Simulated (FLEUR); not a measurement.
**TiCo: parallel and opposed starts**

Wanted: the moments of TiCo and the energy of each order that was tried.

Program: FLEUR MaX-R8.1. Level of theory: PBE; all-electron FLAPW, Dirac cores, scalar-relativistic bands. Results are calculated unless marked as measured.

This is a report of a sequence of runs, with most program output left out.

## 1. The structure

Symmetry: Pm-3m, No. 221, cubic system. The conventional cell has a = 2.986 Å, b = 2.986 Å, c = 2.986 Å, α = 90.00°, β = 90.00°, γ = 90.00°. Ti has 8 Co at 2.59 Å nearest. Nearest to Co lie 8 Ti at 2.59 Å. Farther neighbours are not listed.

As a file:

```cif
data_structure
_symmetry_space_group_name_H-M 'P 1'
_symmetry_Int_Tables_number 1
_cell_length_a 2.9861
_cell_length_b 2.9861
_cell_length_c 2.9861
_cell_angle_alpha 90.000
_cell_angle_beta 90.000
_cell_angle_gamma 90.000
_cell_volume 26.63
loop_
_atom_site_label
_atom_site_type_symbol
_atom_site_fract_x
_atom_site_fract_y
_atom_site_fract_z
_atom_site_occupancy
Ti1 Ti 0.00000 0.00000 0.00000 1
Co2 Co 0.50000 0.50000 0.50000 1
```

The cell comes from a database of computed structures and need not be the stable phase.

## 2. Order 1, typed as ferro +

The parallel start comes first: it shows whether parallel moments hold.

inpgen writes inp.xml from crystal.txt; cutoffs, mixing, functional, smearing and local orbitals are then set in the file. The k list default-1 (kpts.xml, not shown) is a Γ-centred 10×10×10 mesh; where the ranks do not divide the number of points, some are split in two of half the weight.

File inp.xml:

```
<?xml version="1.0" encoding="UTF-8" standalone="no"?>
<fleurInput fleurInputVersion="0.39">
   <comment>
      TiCo
   </comment>
   <calculationSetup>
      <cutoffs Kmax="3.6" Gmax="10.8" GmaxXC="10.8" numbands="0"/>
      <scfLoop itmax="90" minDistance="0.00002" maxIterBroyd="15" imix="Anderson" alpha="0.05" precondParam="0.0" spinf="2.0" sdNocoIR="T"/>
      <coreElectrons ctail="T" frcor="F" kcrel="0" coretail_lmax="0"/>
      <xcFunctional name="pbe" relativisticCorrections="F"/>
      <magnetism jspins="2"/>
      <soc l_soc="F" theta="0.0" phi="0.0" spav="F"/>
      <expertModes spex="0" secvar="F"/>
      <geometryOptimization l_f="F" forcealpha="1.0" forcemix="BFGS" epsdisp="0.00001" epsforce="0.00001"/>
      <ldaU l_linMix="F" mixParam="0.05" spinf="1.0"/>
   </calculationSetup>
   <cell>
      <bzIntegration valenceElectrons="29.0" mode="hist" fermiSmearingEnergy="0.00110248">
         <kPointListSelection listName="default-1"/>
         <xi:include xmlns:xi="http://www.w3.org/2001/XInclude" href="kpts.xml"> </xi:include>
      </bzIntegration>
      <xi:include xmlns:xi="http://www.w3.org/2001/XInclude" href="sym.xml"> </xi:include>
      <bulkLattice scale="1.0">
         <bravaisMatrix>
            <row-1>    5.6429319487581688     0.0000000000000000     0.0000000000000000</row-1>
            <row-2>    0.0000000000000000     5.6429319487581688     0.0000000000000000</row-2>
            <row-3>    0.0000000000000000     0.0000000000000000     5.6429319487581688</row-3>
         </bravaisMatrix>
      </bulkLattice>
   </cell>
   <atomSpecies>
      <species name="Titanium (Ti)" element="Ti" atomicNumber="22">
         <mtSphere radius="2.38" gridPoints="787" logIncrement="0.015"/>
         <atomicCutoffs lmax="8" lnonsphr="6"/>
         <electronConfig flipSpins="F">
            <coreConfig>(1s1/2) (2s1/2) (2p1/2) (2p3/2)</coreConfig>
            <valenceConfig>(3s1/2) (3p1/2) (3p3/2) (4s1/2) (3d3/2) (3d5/2)</valenceConfig>
            <stateOccupation state="(3d3/2)" spinUp="0.400000" spinDown="0.400000"/>
            <stateOccupation state="(3d5/2)" spinUp="0.600000" spinDown="0.600000"/>
         </electronConfig>
         <energyParameters s="4" p="4" d="3" f="4"/>
         <lo type="SCLO" l="0" n="3" eDeriv="0"/>
         <lo type="SCLO" l="1" n="3" eDeriv="0"/>
      </species>
      <species name="Cobalt (Co2.000" element="Co" atomicNumber="27">
         <mtSphere radius="2.38" gridPoints="787" logIncrement="0.016"/>
         <atomicCutoffs lmax="8" lnonsphr="6"/>
         <electronConfig flipSpins="F">
            <coreConfig>(1s1/2) (2s1/2) (2p1/2) (2p3/2)</coreConfig>
            <valenceConfig>(3s1/2) (3p1/2) (3p3/2) (4s1/2) (3d3/2) (3d5/2)</valenceConfig>
            <stateOccupation state="(3d3/2)" spinUp="1.5" spinDown="1.3"/>
            <stateOccupation state="(3d5/2)" spinUp="3.0" spinDown="1.2"/>
         </electronConfig>
         <energyParameters s="4" p="4" d="3" f="4"/>
         <lo type="SCLO" l="0" n="3" eDeriv="0"/>
         <lo type="SCLO" l="1" n="3" eDeriv="0"/>
      </species>
   </atomSpecies>
   <atomGroups>
      <atomGroup species="Titanium (Ti)">
         <relPos label="                   1">.0000000000 .0000000000 .0000000000</relPos>
         <force calculate="T" relaxXYZ="TTT"/>
      </atomGroup>
      <atomGroup species="Cobalt (Co2.000">
         <relPos label="                   2">1.000/2.000 1.000/2.000 1.000/2.000</relPos>
         <force calculate="T" relaxXYZ="TTT"/>
      </atomGroup>
   </atomGroups>
   <output dos="F" band="F" slice="F">
      <bandDOS minEnergy="-.5*Htr" maxEnergy="0.5*Htr" sigma="0.015" storeEVData="T"/>
      <plotting iplot="0" polar="F">
         <plot TwoD="T" vec1="  1.0  0.0  0.0" vec2="  0.0  1.0  0.0" vec3="  0.0  0.0  1.0" zero="  0.0  0.0  0.0" file="plot"/>
      </plotting>
      <moessbauerParams electricFieldGradient="F" isomerShift="F" coreHyperfine="F" valenceHyperfine="F"/>
   </output>
</fleurInput>
```

File crystal.txt:

```
TiCo
&input film=F cartesian=F /
2.98611099000  0.00000000000  0.00000000000
0.00000000000  2.98611099000  0.00000000000
0.00000000000  0.00000000000  2.98611099000
1.8897261246
1.0 1.0 1.0

2
22 0.00000000000  0.00000000000  0.00000000000
27 0.50000000000  0.50000000000  0.50000000000 : 2.000

&kpt div1=10 div2=10 div3=10 gamma=T /
```

Started as:

```
OMP_NUM_THREADS=1 inpgen -f crystal.txt > inpgen.log  # inp.xml is then edited as shown
OMP_NUM_THREADS=1 mpirun -n 4 fleur_MPI > fleur.log
```

Run time: 15 s. Hardware: 4 MPI ranks of Arm Neoverse V1, shared host; peak memory 0.17 GiB; 58 s of CPU time.

Read from the output:

```
free energy                                                       : -61152.7889 eV
program's band gap on this mesh (in a metal only a level spacing) : 0.005265 eV
magnetization                                                     : 0.8628 μB
final state                                                       : ferromagnetic, with opposed induced moments
largest moment                                                    : 0.9775 μB
```

After 28 cycles the largest moment stands at 0.978 μB.

## 3. Order 2, typed as antiferro q=(1/2,1/2,1/2) +-

Reversing part of the moments tests the sign of the couplings between them.

The cell is doubled to 4 atoms to hold this order. The mesh is halved along the doubled vector, so that both cells sample the same points. The k list default-1 (kpts.xml, not shown) is a Γ-centred 5×10×10 mesh.

inp.xml: that of step 2 with these lines changed.

```diff
@@ -17,3 +17,3 @@
    <cell>
-      <bzIntegration valenceElectrons="29.0" mode="hist" fermiSmearingEnergy="0.00110248">
+      <bzIntegration valenceElectrons="58.0" mode="hist" fermiSmearingEnergy="0.00110248">
          <kPointListSelection listName="default-1"/>
@@ -24,5 +24,5 @@
          <bravaisMatrix>
-            <row-1>    5.6429319487581688     0.0000000000000000     0.0000000000000000</row-1>
-            <row-2>    0.0000000000000000     5.6429319487581688     0.0000000000000000</row-2>
-            <row-3>    0.0000000000000000     0.0000000000000000     5.6429319487581688</row-3>
+            <row-1>   11.2858638975163377     0.0000000000000000     0.0000000000000000</row-1>
+            <row-2>    5.6429319487581688     5.6429319487581688     0.0000000000000000</row-2>
+            <row-3>    5.6429319487581688     0.0000000000000000     5.6429319487581688</row-3>
          </bravaisMatrix>
@@ -57,2 +57,15 @@
       </species>
+      <species name="Cobalt (Co-2.000" element="Co" atomicNumber="27">
+         <mtSphere radius="2.38" gridPoints="787" logIncrement="0.016"/>
+         <atomicCutoffs lmax="8" lnonsphr="6"/>
+         <electronConfig flipSpins="F">
+            <coreConfig>(1s1/2) (2s1/2) (2p1/2) (2p3/2)</coreConfig>
+            <valenceConfig>(3s1/2) (3p1/2) (3p3/2) (4s1/2) (3d3/2) (3d5/2)</valenceConfig>
+            <stateOccupation state="(3d3/2)" spinUp="1.3" spinDown="1.5"/>
+            <stateOccupation state="(3d5/2)" spinUp="1.2" spinDown="3.0"/>
+         </electronConfig>
+         <energyParameters s="4" p="4" d="3" f="4"/>
+         <lo type="SCLO" l="0" n="3" eDeriv="0"/>
+         <lo type="SCLO" l="1" n="3" eDeriv="0"/>
+      </species>
    </atomSpecies>
@@ -60,3 +73,4 @@
       <atomGroup species="Titanium (Ti)">
-         <relPos label="                   1">.0000000000 .0000000000 .0000000000</relPos>
+         <relPos label="                   1">-1.000/4.000 .0000000000 .0000000000</relPos>
+         <relPos label="                   2">1.000/4.000 .0000000000 .0000000000</relPos>
          <force calculate="T" relaxXYZ="TTT"/>
@@ -64,3 +78,7 @@
       <atomGroup species="Cobalt (Co2.000">
-         <relPos label="                   2">1.000/2.000 1.000/2.000 1.000/2.000</relPos>
+         <relPos label="                   3">1.000/2.000 1.000/2.000 1.000/2.000</relPos>
+         <force calculate="T" relaxXYZ="TTT"/>
+      </atomGroup>
+      <atomGroup species="Cobalt (Co-2.000">
+         <relPos label="                   4">.0000000000 1.000/2.000 1.000/2.000</relPos>
          <force calculate="T" relaxXYZ="TTT"/>
```

File crystal.txt:

```
TiCo
&input film=F cartesian=F /
5.97222198000  0.00000000000  0.00000000000
2.98611099000  2.98611099000  0.00000000000
2.98611099000  0.00000000000  2.98611099000
1.8897261246
1.0 1.0 1.0

4
22 0.00000000000  0.00000000000  0.00000000000
22 0.50000000000  0.00000000000  0.00000000000
27 0.75000000000  0.50000000000  0.50000000000 : 2.000
27 0.25000000000  0.50000000000  0.50000000000 : -2.000

&kpt div1=5 div2=10 div3=10 gamma=T /
```

It took 75 s on 4 MPI ranks; peak memory 0.27 GiB.

Spin moment in the muffin-tin sphere by atom:

```csv
atom,spin moment in the muffin-tin sphere (μB)
Ti1,0.000
Ti2,0.000
Co3,0.610
Co4,-0.610
```

Read from the output:

```yaml
free_energy: -122305.4982 eV
program_s_band_gap_on_this_mesh_in_a_metal_only_a_level_spacing: 9.51e-7 eV
magnetization: 0 μB
final_state: antiferromagnetic
```

It lies 39.8 meV a seeded atom over the first start, and its largest moment is 0.610 μB against 0.978 μB.

## 4. Order 3, typed as antiferro q=(0,1/2,1/2) +-

An opposed order shows whether neighbours prefer unlike signs.

The cell is doubled to 4 atoms to hold this order. The mesh is halved along the doubled vector, so that both cells sample the same points. The k list default-1 (kpts.xml, not shown) is a Γ-centred 10×5×10 mesh.

inp.xml: that of step 3 with these lines changed.

```diff
@@ -24,5 +24,5 @@
          <bravaisMatrix>
-            <row-1>   11.2858638975163377     0.0000000000000000     0.0000000000000000</row-1>
-            <row-2>    5.6429319487581688     5.6429319487581688     0.0000000000000000</row-2>
-            <row-3>    5.6429319487581688     0.0000000000000000     5.6429319487581688</row-3>
+            <row-1>    5.6429319487581688     0.0000000000000000     0.0000000000000000</row-1>
+            <row-2>    0.0000000000000000    11.2858638975163377     0.0000000000000000</row-2>
+            <row-3>    0.0000000000000000     5.6429319487581688     5.6429319487581688</row-3>
          </bravaisMatrix>
@@ -73,4 +73,4 @@
       <atomGroup species="Titanium (Ti)">
-         <relPos label="                   1">-1.000/4.000 .0000000000 .0000000000</relPos>
-         <relPos label="                   2">1.000/4.000 .0000000000 .0000000000</relPos>
+         <relPos label="                   1">.0000000000 .0000000000 .0000000000</relPos>
+         <relPos label="                   2">.0000000000 1.000/2.000 .0000000000</relPos>
          <force calculate="T" relaxXYZ="TTT"/>
@@ -78,3 +78,3 @@
       <atomGroup species="Cobalt (Co2.000">
-         <relPos label="                   3">1.000/2.000 1.000/2.000 1.000/2.000</relPos>
+         <relPos label="                   3">1.000/2.000 .0000000000 1.000/2.000</relPos>
          <force calculate="T" relaxXYZ="TTT"/>
@@ -82,3 +82,3 @@
       <atomGroup species="Cobalt (Co-2.000">
-         <relPos label="                   4">.0000000000 1.000/2.000 1.000/2.000</relPos>
+         <relPos label="                   4">1.000/2.000 1.000/2.000 1.000/2.000</relPos>
          <force calculate="T" relaxXYZ="TTT"/>
```

File crystal.txt:

```
TiCo
&input film=F cartesian=F /
2.98611099000  0.00000000000  0.00000000000
0.00000000000  5.97222198000  0.00000000000
0.00000000000  2.98611099000  2.98611099000
1.8897261246
1.0 1.0 1.0

4
22 0.00000000000  0.00000000000  0.00000000000
22 0.00000000000  0.50000000000  0.00000000000
27 0.50000000000  0.00000000000  0.50000000000 : 2.000
27 0.50000000000  0.50000000000  0.50000000000 : -2.000

&kpt div1=10 div2=5 div3=10 gamma=T /
```

Run time: 1.9 min. Hardware: 4 MPI ranks; peak memory 0.31 GiB; 7.4 min of CPU time.

Spin moment in the muffin-tin sphere by atom:

```csv
atom,spin moment in the muffin-tin sphere (μB)
Ti1,0.000
Ti2,0.000
Co3,0.715
Co4,-0.715
```

Numbers from this step:

| Property | Result |
| --- | --- |
| free energy | -122305.4995 eV |
| program's band gap on this mesh (in a metal only a level spacing) | 0 eV |
| magnetization | 0 μB |
| final state | antiferromagnetic |

It lies 39.2 meV a seeded atom over the first start, and its largest moment is 0.715 μB against 0.978 μB.

(Continued in part 2 of 2.)

[Logs and program files are shortened in this print: banners, set-up blocks, solver, clock and traceback lines can be left out without a mark of their own.]

[Logs are printed without paths, hosts, clocks, repeated set-up lines and the standing remarks that a program may print on its own settings, such as how far it seeks lower states.]

[Hosts, paths, dates, database ids (printed as entryN), source tags and the programs' standing remarks are cut or masked in the printed files.]

[Where a cell is said to come from a database of computed structures, the database is the Materials Project.]
